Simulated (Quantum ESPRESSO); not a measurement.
# H-GeGe-H chair, 1 layer, stepped through the share of short-range exact exchange, part 2 of 3

What law, if any, do the results for H-GeGe-H chair, 1 layer follow against the share of short-range exact exchange?

Quantum ESPRESSO 7.5; plane-wave DFT, PBE, SG15 norm-conserving pseudopotentials.

So far. Step 2 (Variable-cell relaxation of the reference):  The last row is no step: it is a fresh SCF in the final cell with a new plane-wave basis, -2 meV from the row before.

## (3) Self-consistent run, 0

The self-consistent run of this member.

Level of this step: plane-wave DFT, PBE, SG15 norm-conserving pseudopotentials (Quantum ESPRESSO 7.5).

m0.scf.in

```
&control
  prefix = 'm0.scf'
  outdir = './out'
  pseudo_dir = './pseudo'
  calculation = 'scf'
  tprnfor = .true.
/
&system
  ibrav = 0
  nat = 4
  ntyp = 2
  ecutwfc = 60
  ecutrho = 240
  occupations = 'fixed'
  nbnd = 18
/
&electrons
  conv_thr = 1e-08
  mixing_beta = 0.6
  electron_maxstep = 120
/
ATOMIC_SPECIES
  H   1.0080  H_ONCV_PBE-1.2.upf
  Ge  72.6300  Ge_ONCV_PBE-1.2.upf
CELL_PARAMETERS angstrom
  4.06604530200000 0.00000000000000 0.00000000000000
  -2.03302265100000 3.52129852500000 0.00000000000000
  0.00000000000000 0.00000000000000 18.82000000000000
ATOMIC_POSITIONS crystal
  H   0.666666666700 0.333333333300 0.398011510800
  Ge  0.666666666700 0.333333333300 0.480455740500
  Ge  0.333333333300 0.666666666700 0.519544259500
  H   0.333333333300 0.666666666700 0.601988489200
K_POINTS automatic
  9 9 1 0 0 0
```

Started as:

```
$ OMP_NUM_THREADS=1 mpirun -n 4 pw.x -nk 4 -in m0.scf.in > m0.scf.out
```

Output:

```text
[banner, memory and clock lines left out]
Program PWSCF v.7.5 starts
[citation notice left out]

[...]
Message from routine setup:
[...]
bravais-lattice index     =            0
     lattice parameter (alat)  =       7.6837  a.u.
     unit-cell volume          =    1818.4078 (a.u.)^3
     number of atoms/cell      =            4
     number of atomic types    =            2
     number of electrons       =        30.00
     number of Kohn-Sham states=           18
     kinetic-energy cutoff     =      60.0000  Ry
     charge density cutoff     =     240.0000  Ry
     scf convergence threshold =      1.0E-08
     mixing beta               =       0.6000
     number of iterations used =            8  plain     mixing
     Exchange-correlation= PBE
                           (   1   4   3   4   0   0   0)

[...]
PseudoPot. # 1 for H  read from file:
     ./pseudo/H_ONCV_PBE-1.2.upf
     Pseudo is Norm-conserving, Zval =  1.0
     Generated using ONCVPSP code by D. R. Hamann
     Using radial grid of  602 points,  2 beta functions with:
                l(1) =   0
                l(2) =   0

     PseudoPot. # 2 for Ge read from file:
     ./pseudo/Ge_ONCV_PBE-1.2.upf
     Pseudo is Norm-conserving, Zval = 14.0
     Generated using ONCVPSP code by D. R. Hamann
     Using radial grid of  602 points,  6 beta functions with:
                l(1) =   0
                l(2) =   0
                l(3) =   1
                l(4) =   1
                l(5) =   2
                l(6) =   2

     atomic species   valence    mass     pseudopotential
     H                 1.00     1.00800     H ( 1.00)
     Ge               14.00    72.63000     Ge( 1.00)

     12 Sym. Ops., with inversion, found

[...]
number of k points=    12
[...]
Dense  grid:   114001 G-vectors     FFT dimensions: (  40,  40, 180)

     Initial potential from superposition of free atoms

     starting charge      29.8881, renormalised to      30.0000

     negative rho (up, down):  1.188E-04 0.000E+00
     Starting wfcs are random

     per-process dynamical memory:    82.8 Mb

     Self-consistent Calculation

     iteration #  1     ecut=    60.00 Ry     beta= 0.60
     Davidson diagonalization with overlap
     ethr =  1.00E-02,  avg # of iterations = 13.7

     Threshold (ethr) on eigenvalues was too large:
     Diagonalizing with lowered threshold

     Davidson diagonalization with overlap
     ethr =  5.00E-04,  avg # of iterations =  2.0

     negative rho (up, down):  2.270E-05 0.000E+00

     total energy              =    -285.44015270 Ry
     estimated scf accuracy    <       0.13781336 Ry

     iteration #  2     ecut=    60.00 Ry     beta= 0.60
[...]
negative rho (up, down):  3.387E-06 0.000E+00

[...]
total energy              =    -285.45248214 Ry
     estimated scf accuracy    <       0.01103956 Ry

     iteration #  3     ecut=    60.00 Ry     beta= 0.60
[...]
negative rho (up, down):  2.684E-07 0.000E+00

[...]
total energy              =    -285.45454330 Ry
     estimated scf accuracy    <       0.00090129 Ry

     iteration #  4     ecut=    60.00 Ry     beta= 0.60
[...]
negative rho (up, down):  3.033E-08 0.000E+00

[...]
total energy              =    -285.45470864 Ry
     estimated scf accuracy    <       0.00005131 Ry

     iteration #  5     ecut=    60.00 Ry     beta= 0.60
[...]
total energy              =    -285.45471600 Ry
     estimated scf accuracy    <       0.00000519 Ry

     iteration #  6     ecut=    60.00 Ry     beta= 0.60
[...]
total energy              =    -285.45471672 Ry
     estimated scf accuracy    <       0.00000013 Ry

     iteration #  7     ecut=    60.00 Ry     beta= 0.60
[...]
total energy              =    -285.45471680 Ry
     estimated scf accuracy    <       0.00000001 Ry

     iteration #  8     ecut=    60.00 Ry     beta= 0.60
[...]
End of self-consistent calculation

          k = 0.0000 0.0000 0.0000 ( 14331 PWs)   bands (ev):

   -26.2799 -26.2799 -26.2111 -26.2069 -26.2069 -26.1617 -26.0422 -26.0422
   -26.0311 -26.0311 -13.2729  -8.4258  -4.6734  -2.2197  -2.2197  -1.1738
     1.6290   1.9278

          k = 0.0000 0.1283 0.0000 ( 14301 PWs)   bands (ev):

   -26.2856 -26.2843 -26.2172 -26.1983 -26.1976 -26.1569 -26.0526 -26.0525
   -26.0244 -26.0223 -13.1480  -8.4405  -4.6836  -3.4801  -2.4782  -0.0784
     1.6890   1.7648

[...]
highest occupied, lowest unoccupied level (ev):    -2.2197   -1.1738

!    total energy              =    -285.45471681 Ry
     estimated scf accuracy    <          5.1E-10 Ry

     The total energy is the sum of the following terms:
     one-electron contribution =   -1105.28348473 Ry
     hartree contribution      =     554.34854105 Ry
     xc contribution           =     -36.23089926 Ry
     ewald contribution        =     301.71112613 Ry

     convergence has been achieved in   8 iterations

     Forces acting on atoms (cartesian axes, Ry/au):

     atom    1 type  1   force =     0.00000000    0.00000000   -0.00040787
     atom    2 type  2   force =     0.00000000    0.00000000   -0.00035373
     atom    3 type  2   force =     0.00000000    0.00000000    0.00035373
     atom    4 type  1   force =    -0.00000000   -0.00000000    0.00040787

     Total force =     0.000764     Total SCF correction =     0.000061

[...]
```

It took 17 s on 4 MPI ranks of Arm Neoverse V1, shared host; peak memory 0.53 GiB; 68 s of CPU time.

Numbers from this step:

- free energy: -3883.8093 eV
- valence top, on the run's zero: -2.220 eV
- conduction bottom, on the run's zero: -1.174 eV
- gap by band count: 1.046 eV

## (4) Electrostatic potential, 0

plot_num = 11 writes the bare and Hartree potential, from which vacuum levels or, in a crystal, the mean potential are read.

m0.pot.in

```
&inputpp
  prefix = 'm0.scf'
  outdir = './out'
  filplot = 'm0.pot.dat'
  plot_num = 11
/
```

Started as:

```
$ OMP_NUM_THREADS=1 mpirun -n 4 pp.x -in m0.pot.in > m0.pot.out
```

Output:

```text
[banner, memory and clock lines left out]
Program POST-PROC v.7.5 starts

          URL

     ./out/m0.scf.save/

     IMPORTANT: XC functional enforced from input :
     Exchange-correlation= PBE
                           (   1   4   3   4   0   0   0)
     Any further DFT definition will be discarded
     Please, verify this is what you really want

     Calling punch_plot, plot_num =  11
     Writing data to file  m0.pot.dat
     Message from routine chdens:
     namelist plot not found or invalid, exiting
```

Wall time 0.8 s (4 MPI ranks); peak memory 0.09 GiB.

Read from the output:

```
potential in the middle of the vacuum, over the valence top : 4.928 eV
```

Electrostatic potential energy of an electron; zero at the highest filled level of the SCF mesh. The potential energy, planar mean by z:

z (Å), potential energy, planar mean (eV) and a bar from the least value:
```
      0.0       4.93 ##############################
      0.5       4.93 ##############################
      1.0       4.93 ##############################
      1.5       4.93 ##############################
      2.0       4.93 ##############################
      2.5       4.93 ##############################
      3.0       4.93 ##############################
      3.5       4.93 ##############################
      4.0       4.93 ##############################
      4.5       4.93 ##############################
      5.0       4.93 ##############################
      5.5       4.92 ##############################
      6.0       4.90 ##############################
      6.5       4.79 ##############################
      7.0       4.31 ############################
      7.5       2.77 ########################
      8.0       2.54 ########################
      8.5      -0.93 ###############
      9.0      -5.81 ##
      9.5      -6.50 
     10.0      -4.16 ######
     10.5       0.49 ##################
     11.0       3.03 #########################
     11.5       3.32 ##########################
     12.0       4.57 #############################
     12.5       4.85 ##############################
     13.0       4.91 ##############################
     13.5       4.92 ##############################
     14.0       4.93 ##############################
     14.5       4.93 ##############################
     15.0       4.93 ##############################
     15.5       4.93 ##############################
     16.0       4.93 ##############################
     16.5       4.93 ##############################
     17.0       4.93 ##############################
     17.5       4.93 ##############################
     18.0       4.93 ##############################
     18.5       4.93 ##############################
```

## (5) Ground state, 0.1

Level of this step: plane-wave DFT, screened hybrid with 0.1 exact exchange, SG15 norm-conserving pseudopotentials (Quantum ESPRESSO 7.5). input_dft overrides the functional of the files.

m1.scf.in is the input of step 3 with these lines changed:

```diff
@@ -1,3 +1,3 @@
 &control
-  prefix = 'm0.scf'
+  prefix = 'm1.scf'
   outdir = './out'
@@ -15,2 +15,8 @@
   nbnd = 18
+  input_dft = 'hse'
+  exx_fraction = 0.1
+  nqx1 = 3
+  nqx2 = 3
+  nqx3 = 1
+  ecutfock = 60
 /
```

Started as:

```
$ OMP_NUM_THREADS=1 mpirun -n 4 pw.x -nk 4 -in m1.scf.in > m1.scf.out
```

Output:

```text
[banner, memory and clock lines left out]
Program PWSCF v.7.5 starts
[...]
Message from routine setup:
[...]
number of electrons       =        30.00
     number of Kohn-Sham states=           18
     kinetic-energy cutoff     =      60.0000  Ry
     charge density cutoff     =     240.0000  Ry
[...]
number of k points=    12
[...]
Dense  grid:   114001 G-vectors     FFT dimensions: (  40,  40, 180)
[...]
negative rho (up, down):  1.188E-04 0.000E+00
     Starting wfcs are random
[...]
negative rho (up, down):  2.270E-05 0.000E+00
[...]
estimated scf accuracy    <       0.13781336 Ry
[...]
negative rho (up, down):  3.387E-06 0.000E+00
[...]
estimated scf accuracy    <       0.01103956 Ry
[...]
negative rho (up, down):  2.684E-07 0.000E+00
[...]
estimated scf accuracy    <       0.00090129 Ry
[...]
negative rho (up, down):  3.033E-08 0.000E+00
[...]
estimated scf accuracy    <       0.00005131 Ry
[...]
estimated scf accuracy    <       0.00000519 Ry
[...]
estimated scf accuracy    <       0.00000013 Ry
[...]
estimated scf accuracy    <       0.00000001 Ry
[...]
highest occupied, lowest unoccupied level (ev):    -2.2197   -1.1738
!    total energy              =    -285.45471681 Ry
     estimated scf accuracy    <          5.1E-10 Ry
     convergence has been achieved in   8 iterations
[...]
estimated scf accuracy    <       0.00044351 Ry
[...]
estimated scf accuracy    <       0.00001856 Ry
[...]
estimated scf accuracy    <       0.00000114 Ry
[...]
estimated scf accuracy    <       0.00000009 Ry
[...]
highest occupied, lowest unoccupied level (ev):    -2.4405   -1.0654
!    total energy              =    -284.87372938 Ry
     estimated scf accuracy    <          4.6E-09 Ry
     convergence has been achieved in   5 iterations
[...]
estimated scf accuracy    <       0.00000185 Ry
[...]
estimated scf accuracy    <       0.00000011 Ry
[...]
highest occupied, lowest unoccupied level (ev):    -2.4412   -1.0567
!    total energy              =    -284.87379625 Ry
     estimated scf accuracy    <          7.8E-09 Ry
     convergence has been achieved in   3 iterations
[...]
highest occupied, lowest unoccupied level (ev):    -2.4411   -1.0561
!    total energy              =    -284.87379654 Ry
     estimated scf accuracy    <          6.1E-09 Ry
     convergence has been achieved in   1 iterations
[...]
!!   total energy              =    -284.87379654 Ry
[...]
Total force =     0.011930     Total SCF correction =     0.000113
[...]
```

It took 1.7 min on 4 MPI ranks; peak memory 5 GiB.

This step gave:

```
free energy                          : -3875.9055 eV
valence top, on the run's zero       : -2.441 eV
conduction bottom, on the run's zero : -1.056 eV
gap by band count                    : 1.385 eV
```

(Continued in part 3 of 3.)

[Logs are printed without paths, hosts, clocks, repeated set-up lines and the standing remarks that a program may print on its own settings, such as how far it seeks lower states.]

[Hosts, paths, dates, database ids (printed as entryN), source tags and the programs' standing remarks are cut or masked in the printed files.]

[Maps of the electrostatic potential energy from the unnamed code leave out the sawtooth potential of an applied field or a dipole correction, so their vacuum need not be flat; planar profiles and work functions include it.]
